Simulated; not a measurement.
## 1T-VSSe under Ta2CS2 MXene, AC: dipole of the cell against applied field, fitted and tested on a withheld row

System: 1T-VSSe under Ta2CS2 MXene, AC, 1 Se, 1 V, 3 S, 2 Ta and 1 C in the cell. Cell as run: a = 3.200, b = 3.200, c = 29.347 Å, angles 90.0, 90.0, 120.0°, 8 atoms. From the study “Stack of 1T-VSSe under Ta2CS2 MXene, shifted by two thirds of the diagonal in a perpendicular field”.

Method: plane-wave DFT, PBEsol-D3(BJ), built-in PAW; response to a field along the normal, atoms held. The program's warnings: xc potential rough in thin density. There is no gap over 0.03 eV, with or without the field. The first relaxation ran with spin and lost its moment, and the later runs have none; other magnetic states were not tried. Spin-orbit coupling is left out, which matters for the bands of elements this heavy.

Computed values, one withheld:

```
applied field (V/Å)  dipole of the cell (e·Å)
              -0.05                   -0.0525
                  0                         ?
               0.05                    0.0133
                0.1                    0.0462
                0.2                    0.1120
                0.3                    0.1778
```

What dipole of the cell should the row at applied field = 0 V/Å hold? Fit a suitable law to the other rows.

**Law.** In a weak field the induced dipole is proportional to the field, so the points should lie on a straight line whose intercept is the permanent dipole. In symbols, p = c0 + c1 F, with dipole of the cell in e·Å.

**Fit.** Least squares on 5 rows: the means are 0.12 for F and 0.05936 for the value; the sums about the means are Sxx = 0.073 and Sxy = 0.048034. So c1 = Sxy/Sxx = 0.658 and c0 = 0.05936 − c1 × 0.12 = -0.0196.

```
applied field (V/Å)  computed       fit  computed − fit
              -0.05   -0.0525  -0.05250         0.00000
               0.05    0.0133   0.01330         0.00000
                0.1    0.0462   0.04620         0.00000
                0.2    0.1120   0.11200         0.00000
                0.3    0.1778   0.17780         0.00000
```

The slope, 0.658 e Å²/V, is the response of the cell; times 14.40 eV Å it is a polarisability volume α of 9.47 Å³. Over the cell's area of 8.867 Å², 4πα/A = 13.4 Å, which in a slab model is d (1 − 1/ε).

**Prediction.** At applied field = 0 V/Å the law predicts -0.01960 e·Å. The computed value is -0.0196 e·Å, within one unit of its last digit of the prediction. The row lies between fitted rows, so this is an interpolation. The miss is of the size of the rounding of the printed values.

Wall times in the study that this comes from, which may hold more runs than are used here (PBEsol-D3(BJ), Ta2VCSeS3, 8 atoms, k-mesh 18×18×1, cutoff 420 eV), all on 4 threads of Intel Xeon Platinum 8375C at 2.90GHz (Ice Lake), shared host:

| run | runs | wall time |
| --- | --- | --- |
| SCF, bands and DOS | 2 | 38 to 40 s each |
| SCF and bands | 4 | 19 to 22 s each |

[Logs are printed without paths, hosts, clocks, repeated set-up lines and the standing remarks that a program may print on its own settings, such as how far it seeks lower states.]

[Hosts, paths, dates, database ids (printed as entryN), source tags and the programs' standing remarks are cut or masked in the printed files.]

[Maps of the electrostatic potential energy from the program leave out the sawtooth potential of an applied field or a dipole correction, so their vacuum need not be flat; planar profiles and work functions include it.]
